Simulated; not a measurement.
# Sensitivity of the G0W0 gap of WS2 (2H monolayer)

A base run on WS2 (2H monolayer), then changed inputs.

Calculated with an electronic-structure code; G0W0 on PBE, plane waves, PAW.

Report form: the programs' logs are mostly left out.

In doubt: GW ran without a cut-off Coulomb interaction for the vacuum (step 4), so the values of those runs are not to be relied on.

**1. Set-up**

The cell holds 3 atoms: 1 W and 2 S. Its edges and angles: a = 3.188 Å, b = 3.188 Å, c = 29.500 Å, α = 90.0°, β = 90.0°, γ = 120.0°. Vacuum lies along c.

The structure was relaxed with PBE. The runs that relaxed it are not among those shown. Spin-orbit coupling is left out unless a step names it. The default PAW set here is soft_2. Its files were made with PBE. The Coulomb interaction is cut off across the vacuum.

**2. The base run: 6×6×1 mesh, 196 empty bands, screening to 48 eV**

Now the one-shot GW correction: screening in the RPA, then the self-energy of the levels asked for.

input.yaml

```yaml
crystal:
  lattice:
    - [3.1876840329, 0.0, 0.0]
    - [-1.5938420165, 2.7606153518, 0.0]
    - [0.0, 0.0, 29.5]
  atoms:
    - { symbol: W, position: [0.3333333333, 0.6666666667, 0.5] }
    - { symbol: S, position: [0.6666666667, 0.3333333333, 0.5532708694] }
    - { symbol: S, position: [0.6666666667, 0.3333333333, 0.4467291306] }
  periodic: [true, true, false]
kpoints:
  mp_grid: { grid: [6, 6, 1] }
hamiltonian:
  xc: pbe
scf:
  occupations: { method: fixed }
gw:
  n_empty_bands: 196
  ecut_chi: 48.0
  qp_bands: [v2, c2]
  qp_kpoints: band_edges
  screening: { model: contour_deformation }
```

Command:

```bash
dft run input.yaml --threads 3 --pin off --max-ram 64512MiB --backend cuda --events-out ev --progress --plain --runs-dir out --devices 1 --max-vram 24GiB  # rebuilt from the run's record
```

Elapsed: 6.4 s, on 1 × NVIDIA H100 80GB HBM3 (shared by 3 runs) with 3 threads of AMD EPYC 7R13 (Zen 3), shared host; peak memory 1.3 GiB; 9.8 s of CPU time.

This step gave:

```yaml
bands_summed: 209
plane_waves_in_the_screening_matrix: 183
q_points_in_the_mesh: 36
g0w0_gap_on_the_mesh: 2.607 eV
k_of_the_valence_top: 0.3333, 0.3333, 0
k_of_the_conduction_bottom: 0.3333, 0.3333, 0
starting_gap_on_the_mesh: 1.808 eV
z_at_the_valence_top: 0.7388
z_at_the_conduction_bottom: 0.7395
least_direct_g0w0_gap_on_the_computed_points: 2.607 eV
```

The gap on the mesh goes from 1.81 eV to 2.61 eV, a correction of +0.80 eV. Between the two edge states, bare exchange in place of the xc potential would open the gap by 4.86 eV, and correlation takes back 4.06 eV.

**3. Variant: taller cell**

The cell differs from the one that the last finished run ended in (c 29.500 → 41.500 Å).

input.yaml

```yaml
crystal:
  lattice:
    - [3.1876840329, 0.0, 0.0]
    - [-1.5938420165, 2.7606153518, 0.0]
    - [0.0, 0.0, 41.5]
  atoms:
    - { symbol: W, position: [0.3333333333, 0.6666666667, 0.5] }
    - { symbol: S, position: [0.6666666667, 0.3333333333, 0.5378672445] }
    - { symbol: S, position: [0.6666666667, 0.3333333333, 0.4621327555] }
  periodic: [true, true, false]
kpoints:
  mp_grid: { grid: [6, 6, 1] }
hamiltonian:
  xc: pbe
scf:
  occupations: { method: fixed }
gw:
  n_empty_bands: 275
  ecut_chi: 48.0
  qp_bands: [v2, c2]
  qp_kpoints: band_edges
  screening: { model: contour_deformation }
```

Wall time 10 s (1 × NVIDIA H100 80GB HBM3 (shared by 3 runs) with 3 threads); peak memory 1.5 GiB; 15 s of CPU time.

The G0W0 gap on the mesh is 2.607 eV.

Against the base:

| setting | base | variant |
| --- | --- | --- |
| empty bands | 196 | 275 |
| cell height (Å) | 29.5 | 41.5 |

| quantity | variant | base |
| --- | --- | --- |
| starting gap on the mesh | 1.808 | 1.808 |
| G0W0 gap on the mesh | 2.607 | 2.607 |
| least direct G0W0 gap on the computed points | 2.607 | 2.607 |
| Z at the valence top | 0.739 | 0.739 |
| Z at the conduction bottom | 0.740 | 0.739 |

**4. Variant: repeated sheets, Coulomb interaction not cut**

The cell differs from the one that the last finished run ended in (c 41.500 → 27.200 Å).

input.yaml

```yaml
crystal:
  lattice:
    - [3.1876840329, 0.0, 0.0]
    - [-1.5938420165, 2.7606153518, 0.0]
    - [0.0, 0.0, 27.2]
  atoms:
    - { symbol: W, position: [0.3333333333, 0.6666666667, 0.5] }
    - { symbol: S, position: [0.6666666667, 0.3333333333, 0.5577753915] }
    - { symbol: S, position: [0.6666666667, 0.3333333333, 0.4422246085] }
  periodic: [true, true, true]
kpoints:
  mp_grid: { grid: [6, 6, 1] }
hamiltonian:
  xc: pbe
scf:
  occupations: { method: fixed }
gw:
  n_empty_bands: 180
  ecut_chi: 48.0
  qp_bands: [v2, c2]
  qp_kpoints: band_edges
  screening: { model: contour_deformation }
```

It took 7 s on 1 × NVIDIA H100 80GB HBM3 (shared by 3 runs) with 3 threads; peak memory 1.2 GiB.

Against the base:

| setting | base | variant |
| --- | --- | --- |
| empty bands | 196 | 180 |
| cell height (Å) | 29.5 | 27.2 |
| Coulomb cut-off | across the vacuum | none |

| quantity | variant | base |
| --- | --- | --- |
| starting gap on the mesh | 1.808 | 1.808 |
| G0W0 gap on the mesh | 2.544 | 2.607 |
| least direct G0W0 gap on the computed points | 2.544 | 2.607 |
| Z at the valence top | 0.739 | 0.739 |
| Z at the conduction bottom | 0.739 | 0.739 |

**5. What came out**

```
base                                         : 2.61 eV, 6.4 s
taller cell                                  : 2.61 eV, 10 s
repeated sheets, Coulomb interaction not cut : 2.54 eV, 7 s
```

**Reading.** Taller cell: the gap moves by +0.00 eV. The variant differs from the base in empty bands and cell height together, so the change can't be laid to one of them. Repeated sheets, Coulomb interaction not cut: the gap moves by −0.06 eV; such settings are too crude to quote. The variant differs from the base in empty bands, cell height and Coulomb cut-off together, so the change can't be laid to one of them. All runs here use a coarse mesh and modest cutoffs; they test settings and are not final values. The mesh in the plane is coarse for a sheet; gap and any exciton binding can still move on denser ones. The many-body steps are scalar-relativistic: spin-orbit coupling is not in them.

[Paths, hosts, dates, memory and timing lines, banners, echoed tables and standing remarks are left out of the program output.]

[Logs are printed without paths, hosts, clocks, repeated set-up lines and the standing remarks that a program may print on its own settings, such as how far it seeks lower states.]

[Runs of the session that timed out or met a known fault of the program may be left out.]

[Cells called generated may have been cut or substituted from an entry of the Crystallography Open Database or the Materials Project.]

[Hosts, paths, dates, database ids (printed as entryN), source tags and the programs' standing remarks are cut or masked in the printed files.]
